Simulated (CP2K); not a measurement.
Consider benzaldehyde at its PBE geometry (Å).

```xyz
14

O     2.8740   -1.4553   -0.1310
C     2.3126   -0.3712   -0.2546
C     0.8588   -0.1455   -0.0936
C     0.3349    1.1477   -0.2523
C    -1.0350    1.3722   -0.1010
C    -1.8843    0.3047    0.2085
C    -1.3659   -0.9889    0.3660
C    -0.0007   -1.2140    0.2157
H     2.9011    0.5463   -0.5072
H     1.0062    1.9741   -0.4938
H    -1.4430    2.3754   -0.2229
H    -2.9541    0.4787    0.3268
H    -2.0339   -1.8158    0.6064
H     0.4293   -2.2085    0.3330
```

Method: CP2K XAS_TDP, all-electron GAPW, PBEh(45%), aug-cc-pVDZ, TDA, no relativity.

Q: Predict the bright core excitations at the C K edge.

Leading lines: C2 281.49 eV, C3 281.16 eV, C4 281.02 eV, C5 281.43 eV and C6 280.99 eV. The leading line of an atom is its first one with 35 % of the strongest within 2.5 eV of its lowest line over the strength cut. 

The first six lines of each atom computed with a strength over 0.0015:

```csv
atom,energy (eV),states,"strength, one atom"
"C2 (bonded to C, O and H)",281.49,1,0.0616
,286.63,1,0.0168
,286.66,1,0.0082
,287.58,1,0.0016
,288.22,1,0.0030
,288.24,1,0.0050
C3 (bonded to 3 C),281.16,1,0.0304
,283.30,1,0.0039
,284.01,1,0.0214
,286.28,1,0.0032
,287.18,1,0.0024
,287.51,1,0.0038
C4 (bonded to 2 C and H),281.02,1,0.0512
,283.00,1,0.0031
,284.66,1,0.0125
,285.66,1,0.0024
,286.31,1,0.0022
,287.16,1,0.0041
C5 (bonded to 2 C and H),281.43,1,0.0494
,282.62,1,0.0023
,284.42,1,0.0115
,285.47,1,0.0035
,285.68,1,0.0034
,286.13,1,0.0045
C6 (bonded to 2 C and H),280.99,1,0.0504
,284.55,1,0.0118
,285.48,1,0.0082
,285.83,1,0.0021
,286.35,1,0.0018
,287.21,2,0.0065
```

Lines are vertical, at one geometry, with no vibrational structure. Without a correction of the core level, line positions, and the gaps between valence and Rydberg lines, follow the share of exact exchange. At this level such K lines come out 3 to 6 eV under measured ones. Atoms with the same bonds but other surroundings in this conformer are left out. These values hold no scalar relativity, about 0.1 eV for C 1s. Rydberg lines, and the discretised continuum above threshold, depend on the basis and the box.

Measured cost: 81 s on 4 threads of Arm Neoverse V2, shared host (CP2K, core-level spectrum, PBEh(45%), all-electron, C7H6O, 14 atoms, basis aug-cc-pVDZ).

[Banner, clock and machine lines of the logs are left out without a mark of their own.]

[Logs are printed without paths, hosts, clocks, repeated set-up lines and the standing remarks that a program may print on its own settings, such as how far it seeks lower states.]

[Hosts, paths, dates, database ids (printed as entryN), source tags and the programs' standing remarks are cut or masked in the printed files.]
